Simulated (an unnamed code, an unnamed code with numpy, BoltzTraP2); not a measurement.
**Ca2SeO (invented, started as CuAu-ordered zincblende): deformation potentials from strained cells**

Aim: how do the band edges of Ca2SeO (invented, started as CuAu-ordered zincblende) move and split under small strains? The cell was relaxed beforehand at this level; its volume lies 27.3 % under that of the starting entry.

Method: DFT PBEsol, scalar-relativistic, plane waves, PAW, in the unnamed code.

Most raw output is cut from this account.

### Step 1. The starting structure

It takes space group P4/mmm (No. 123, tetragonal). Conventional cell: a = 4.570 Å, b = 4.570 Å, c = 3.941 Å, α = 90.00°, β = 90.00°, γ = 90.00°. O has 4 Ca at 2.28 Å nearest. Nearest to Se lie 8 Ca at 3.02 Å. Nearest to Ca lie 2 O at 2.28 Å and 4 Se at 3.02 Å. Farther neighbours and most contacts between anions are not listed.

### Step 2. Tight relaxation

The runs that follow take small differences, which need a base closer to rest than an ordinary relaxation gives.

input.yaml

```yaml
crystal:
  lattice:
    - [4.5695830248, 0.0, 0.0]
    - [0.0, 4.5695830248, 0.0]
    - [0.0, 0.0, 3.9413088479]
  atoms:
    - { symbol: O, position: [0.0, 0.0, 0.0] }
    - { symbol: Se, position: [0.5, 0.5, 0.5] }
    - { symbol: Ca, position: [0.0, 0.5, -0.0001605236] }
    - { symbol: Ca, position: [0.5, 0.0, 1.0001605236] }
kpoints:
  mp_grid: { grid: [6, 6, 8] }
hamiltonian:
  xc: pbesol
scf:
  occupations: { method: fixed }
output:
  forces: true
  stress: true
  eigenvalues: true
relax:
  adjacent_minimum: "off"
  f_tol: 0.001
  max_steps: 60
  cell: { stress_tol: 0.01 }
```

The run is started by

```console
$ dft run input.yaml --threads 2 --pin off --max-ram 5120MiB --backend cpu --events-out ev --progress --plain --runs-dir out
```

It took 17 s on 2 threads of Intel Xeon Platinum 8488C (Sapphire Rapids), shared host; peak memory 0.5 GiB.

Little changed from the start: no atom moved by 0.005 Å and no cell edge by 0.1 %.

This step gave:

```
free energy                         : -9579.1224 eV
pressure                            : -0.004777 GPa
energy per atom                     : -2394.7806 eV
volume per atom                     : 20.58 Å³
VBM k                               : 0, 0, 0
CBM k                               : 0, 0, 0
gap on the ground-state mesh        : 1.827 eV
direct gap on the ground-state mesh : 1.827 eV
```

### Step 3. Effective masses

Central differences along 13 directions give the curvature at each extremum. Two step lengths are used, which the caption names.

input.yaml

```yaml
crystal:
  lattice:
    - [4.5698836975, 0.0, 0.0]
    - [0.0, 4.5698836975, 0.0]
    - [0.0, 0.0, 3.9421435985]
  atoms:
    - { symbol: O, position: [0.0, 0.0, 0.0] }
    - { symbol: Se, position: [0.5, 0.5, 0.5] }
    - { symbol: Ca, position: [0.0, 0.5, -0.0001364134] }
    - { symbol: Ca, position: [0.5, 0.0, 1.0001364134] }
kpoints:
  mp_grid: { grid: [6, 6, 8] }
hamiltonian:
  xc: pbesol
scf:
  occupations: { method: gaussian, width: 0.01 }
  n_extra_bands: 10
output:
  eigenvalues: true
  eigenstates:
    kpoints:
      - [0.0, 0.0, 0.0]
      - [0.005818557, 0.0, 0.0]
      - [0.0, 0.005818557, 0.0]
      - [0.0, 0.0, 0.005019293]
      - [0.004114341, 0.004114341, 0.0]
      - [0.004114341, -0.004114341, 0.0]
      - [0.004114341, 0.0, 0.003549176]
      - [0.004114341, 0.0, -0.003549176]
      [... 151 more points cut here ...]
checkpoint:
  read: start.run
  write: ck
  compress: false
  write_wavefunctions: false
  write_every: 100000
```

Run time: 13 s. Hardware: 2 threads; peak memory 0.51 GiB.

Numbers from this step:

```yaml
free_energy: -9579.1225 eV
gap: 1.827 eV
least_direct_gap_at_the_extrema: 1.827 eV
```

Principal masses from central differences at 0.008 and 0.03 1/Å; none where several bands meet, where no mass tensor could be fitted or where the gap at the point is too small for a parabola. Band extrema:

| band | point | k1 | k2 | k3 | valleys in the zone | degeneracy | E - E_VBM (eV) | direct gap there (eV) | m1 (m_e) | m2 (m_e) | m3 (m_e) | DOS mass of one valley (m_e) | conductivity mass (m_e) | non-parabolicity (1/eV) |
| --- | --- | --- | --- | --- | --- | --- | --- | --- | --- | --- | --- | --- | --- | --- |
| conduction | Γ | 0 | 0 | 0 | 1 | 1 | 1.827 | 1.827 | 0.179 | 0.734 | 0.734 | 0.458 | 0.361 | - |
| valence | Γ | 0 | 0 | 0 | 1 | 1 | 0 | 1.827 | 0.261 | 1.04 | 1.04 | 0.654 | 0.52 | - |
| valence | R | 0 | -0.5 | -0.5 | 2 | 1 | -0.2073 | 4.514 | 0.699 | 1.15 | 1.57 | 1.08 | 1.02 | - |

The refined gap is 1.827 eV, within a few meV of the value on the ground-state mesh.

### Step 4. Strained cell: uniform, +0.5 %

Uniform scaling of the cell gives the volume potentials and the stiffness against it.

The cell differs from the one that the last finished run ended in (a 4.570 → 4.593 Å, b 4.570 → 4.593 Å, c 3.942 → 3.962 Å).

input.yaml

```yaml
crystal:
  lattice:
    - [4.592733116, 0.0, 0.0]
    - [0.0, 4.592733116, 0.0]
    - [0.0, 0.0, 3.9618543165]
  atoms:
    - { symbol: O, position: [0.0, 0.0, 0.0] }
    - { symbol: Se, position: [0.5, 0.5, 0.5] }
    - { symbol: Ca, position: [0.0, 0.5, -0.0001364134] }
    - { symbol: Ca, position: [0.5, 0.0, 1.0001364134] }
kpoints:
  mp_grid: { grid: [6, 6, 6] }
hamiltonian:
  xc: pbesol
scf:
  occupations: { method: gaussian, width: 0.01 }
  n_extra_bands: 7
output:
  forces: true
  stress: true
  eigenvalues: true
  eigenstates: { kpoints: [[0.0, 0.0, 0.0], [0.0, 0.0, 0.0]] }
  write_potential: true
  volumetric_format: npy
relax:
  adjacent_minimum: "off"
  f_tol: 0.002
  max_steps: 30
```

Wall time 6.8 s (2 threads); peak memory 0.44 GiB.

Hardly anything moved in the relaxation; the energy changed by under 0.2 meV an atom.

From the run's Fermi level; bands 1 to 21 are filled. Levels at the listed points:

| k1 | k2 | k3 | band 19 (eV) | band 20 (eV) | band 21 (eV) | band 22 (eV) | band 23 (eV) | band 24 (eV) |
| --- | --- | --- | --- | --- | --- | --- | --- | --- |
| 0 | 0 | 0 | -1.142 | -1.142 | -0.9214 | 0.9214 | 2.159 | 2.192 |
| 0 | 0 | 0 | -1.142 | -1.142 | -0.9214 | 0.9214 | 2.159 | 2.192 |

The pressure is -0.98 GPa.

### Step 5. Strained cell: uniform, -0.5 %

The same strain reversed: the difference of the two runs gives the linear term.

The cell differs from the one that the last finished run ended in (a 4.593 → 4.547 Å, b 4.593 → 4.547 Å, c 3.962 → 3.922 Å).

input.yaml: that of step 4 with these lines changed.

```diff
@@ -2,5 +2,5 @@
   lattice:
-    - [4.592733116, 0.0, 0.0]
-    - [0.0, 4.592733116, 0.0]
-    - [0.0, 0.0, 3.9618543165]
+    - [4.5470342791, 0.0, 0.0]
+    - [0.0, 4.5470342791, 0.0]
+    - [0.0, 0.0, 3.9224328805]
   atoms:
```

Run time: 6.2 s. Hardware: 2 threads; peak memory 0.49 GiB.

Hardly anything moved in the relaxation; the energy changed by under 0.2 meV an atom.

From the run's Fermi level; bands 1 to 21 are filled. Levels at the listed points:

| k1 | k2 | k3 | band 19 (eV) | band 20 (eV) | band 21 (eV) | band 22 (eV) | band 23 (eV) | band 24 (eV) |
| --- | --- | --- | --- | --- | --- | --- | --- | --- |
| 0 | 0 | 0 | -1.099 | -1.099 | -0.9054 | 0.9054 | 2.183 | 2.399 |
| 0 | 0 | 0 | -1.099 | -1.099 | -0.9054 | 0.9054 | 2.183 | 2.399 |

The pressure is 1.05 GPa.

### Step 6. Strained cell: along x, +0.5 %

A stretch along x gives the potentials and stresses for that axis.

The cell differs from the one that the last finished run ended in (a 4.547 → 4.593 Å, b 4.547 → 4.570 Å, c 3.922 → 3.942 Å).

input.yaml: that of step 5 with these lines changed.

```diff
@@ -2,5 +2,5 @@
   lattice:
-    - [4.5470342791, 0.0, 0.0]
-    - [0.0, 4.5470342791, 0.0]
-    - [0.0, 0.0, 3.9224328805]
+    - [4.592733116, 0.0, 0.0]
+    - [0.0, 4.5698836975, 0.0]
+    - [0.0, 0.0, 3.9421435985]
   atoms:
```

The job ended after 9.5 s (2 threads; peak memory 0.53 GiB; 19 s of CPU time).

No atom moved by 0.005 Å in the relaxation.

From the run's Fermi level; bands 1 to 21 are filled. Levels at the listed points:

| k1 | k2 | k3 | band 19 (eV) | band 20 (eV) | band 21 (eV) | band 22 (eV) | band 23 (eV) | band 24 (eV) |
| --- | --- | --- | --- | --- | --- | --- | --- | --- |
| 0 | 0 | 0 | -1.142 | -1.127 | -0.9153 | 0.9153 | 2.159 | 2.254 |
| 0 | 0 | 0 | -1.142 | -1.127 | -0.9153 | 0.9153 | 2.159 | 2.254 |

### Step 7. Strained cell: along x, -0.5 %

The cell differs from the one that the last finished run ended in (a 4.593 → 4.547 Å).

input.yaml: that of step 6 with these lines changed.

```diff
@@ -2,3 +2,3 @@
   lattice:
-    - [4.592733116, 0.0, 0.0]
+    - [4.5470342791, 0.0, 0.0]
     - [0.0, 4.5698836975, 0.0]
```

Run time: 9.5 s. Hardware: 2 threads; peak memory 0.53 GiB.

Hardly anything moved in the relaxation; the energy changed by under 0.2 meV an atom.

From the run's Fermi level; bands 1 to 21 are filled. Levels at the listed points:

| k1 | k2 | k3 | band 19 (eV) | band 20 (eV) | band 21 (eV) | band 22 (eV) | band 23 (eV) | band 24 (eV) |
| --- | --- | --- | --- | --- | --- | --- | --- | --- |
| 0 | 0 | 0 | -1.114 | -1.098 | -0.912 | 0.912 | 2.183 | 2.332 |
| 0 | 0 | 0 | -1.114 | -1.098 | -0.912 | 0.912 | 2.183 | 2.332 |

### Step 8. Strained cell: along z, +0.5 %

A stretch along z gives the potentials and stresses for that axis.

The cell differs from the one that the last finished run ended in (a 4.547 → 4.570 Å, c 3.942 → 3.962 Å).

input.yaml: that of step 7 with these lines changed.

```diff
@@ -2,5 +2,5 @@
   lattice:
-    - [4.5470342791, 0.0, 0.0]
+    - [4.5698836975, 0.0, 0.0]
     - [0.0, 4.5698836975, 0.0]
-    - [0.0, 0.0, 3.9421435985]
+    - [0.0, 0.0, 3.9618543165]
   atoms:
```

Wall time 6.8 s (2 threads); peak memory 0.48 GiB; 13 s of CPU time.

From the run's Fermi level; bands 1 to 21 are filled. Levels at the listed points:

| k1 | k2 | k3 | band 19 (eV) | band 20 (eV) | band 21 (eV) | band 22 (eV) | band 23 (eV) | band 24 (eV) |
| --- | --- | --- | --- | --- | --- | --- | --- | --- |
| 0 | 0 | 0 | -1.113 | -1.113 | -0.9183 | 0.9183 | 2.184 | 2.27 |
| 0 | 0 | 0 | -1.113 | -1.113 | -0.9183 | 0.9183 | 2.184 | 2.27 |

### Step 9. Strained cell: along z, -0.5 %

The opposite sign, so that central differences cancel the even orders.

The cell differs from the one that the last finished run ended in (c 3.962 → 3.922 Å).

input.yaml: that of step 8 with these lines changed.

```diff
@@ -4,3 +4,3 @@
     - [0.0, 4.5698836975, 0.0]
-    - [0.0, 0.0, 3.9618543165]
+    - [0.0, 0.0, 3.9224328805]
   atoms:
```

It took 6.4 s on 2 threads; peak memory 0.48 GiB; 12 s of CPU time.

From the run's Fermi level; bands 1 to 21 are filled. Levels at the listed points:

| k1 | k2 | k3 | band 19 (eV) | band 20 (eV) | band 21 (eV) | band 22 (eV) | band 23 (eV) | band 24 (eV) |
| --- | --- | --- | --- | --- | --- | --- | --- | --- |
| 0 | 0 | 0 | -1.127 | -1.127 | -0.9086 | 0.9086 | 2.158 | 2.32 |
| 0 | 0 | 0 | -1.127 | -1.127 | -0.9086 | 0.9086 | 2.158 | 2.32 |

### Step 10. Deformation potentials

Levels of different cells share no zero. Differences between bands need none; single edges are taken against the potential at the nuclei and a deep semicore band.

This step: DFT PBEsol, scalar-relativistic, plane waves, PAW (unnamed code with numpy post-processing).

Numbers from this step:

```
modulus for uniform scaling (Voigt)     : 67.8 GPa
conduction volume potential             : 1.562 eV, from the deepest semicore band
valence volume potential                : 0.493 eV, from the deepest semicore band
longitudinal constants                  : 158.9, 158.9, 98.7 GPa, along x, y and z of the run's Cartesian frame, ions relaxed
effective acoustic potentials           : 2.42, 2.97 eV, electrons and holes, as the scattering model takes them: the volume part, with a shear part where a uniaxial potential or b and d were obtained; below cubic symmetry the r.m.s. over the strain directions that were run, each counted once
bulk modulus                            : 61.2 GPa
volume deformation potential of the gap : 1.069 eV, dE_gap/dlnV
pressure coefficient of the gap         : -21.7 meV/GPa
```

Central differences at +-0.005; hydro per unit volume strain; mean over a degenerate set; potential at the nuclei: smooth potential under a Gaussian of 0.2 Å, mean over atoms; neither reference gives absolute potentials. Deformation, by row:

| strain | band | point | kx (Å⁻¹) | ky (Å⁻¹) | kz (Å⁻¹) | dE/d(strain), from the electrostatic potential at the nuclei (eV) | the same from the deepest semicore band (eV) | lowest branch less the mean (eV) | highest branch less the mean (eV) |
| --- | --- | --- | --- | --- | --- | --- | --- | --- | --- |
| hydro | conduction | Γ | 0 | 0 | 0 | 3.764 | 1.562 | - | - |
| hydro | valence | Γ | 0 | 0 | 0 | 2.695 | 0.493 | - | - |
| xx | conduction | Γ | 0 | 0 | 0 | 5.346 | 3.082 | - | - |
| xx | valence | Γ | 0 | 0 | 0 | 4.693 | 2.429 | - | - |
| zz | conduction | Γ | 0 | 0 | 0 | 0.605 | -1.482 | - | - |
| zz | valence | Γ | 0 | 0 | 0 | -1.333 | -3.419 | - | - |

One per cent more volume, by uniform scaling, moves the gap of 1.83 eV by +11 meV.

### Step 11. Summary of results

```json
{
  "modulus for uniform scaling (Voigt)": "67.8 GPa",
  "conduction volume potential": "1.562 eV, from the deepest semicore band",
  "valence volume potential": "0.493 eV, from the deepest semicore band",
  "longitudinal constants": "158.9, 158.9, 98.7 GPa, along x, y and z of the run's Cartesian frame, ions relaxed",
  "effective acoustic potentials": "2.42, 2.97 eV, electrons and holes, as the scattering model takes them: the volume part, with a shear part where a uniaxial potential or b and d were obtained; below cubic symmetry the r.m.s. over the strain directions that were run, each counted once",
  "bulk modulus": "61.2 GPa",
  "volume deformation potential of the gap": "1.069 eV, dE_gap/dlnV",
  "pressure coefficient of the gap": "-21.7 meV/GPa"
}
```

The gap changes by 1.07 eV per unit of uniform volume strain, and by -22 meV per GPa of hydrostatic pressure. Uniform shrinking of the cell narrows the gap. Pressure strains the axes unevenly, so the pressure coefficient follows from the strain along each axis and is not the volume potential over the bulk modulus. Differences between bands need no reference. Shifts of a single edge depend on the reference, and neither one used here is absolute. Spin–orbit coupling is left out, which can shift and split bands of the heavier elements. The structure was built on a prototype and is not known to exist; its stability against other structures was not tested. Below cubic symmetry pressure strains the axes unequally, so the pressure coefficient is built from the potentials along the axes and differs from −a/B. The relaxation ended in space group P4/mmm.

[Launcher and loader lines and one remark on files are left out of these logs.]

[Logs are printed without paths, hosts, clocks, repeated set-up lines and the standing remarks that a program may print on its own settings, such as how far it seeks lower states.]

[Hosts, paths, dates, database ids (printed as entryN), source tags and the programs' standing remarks are cut or masked in the printed files.]
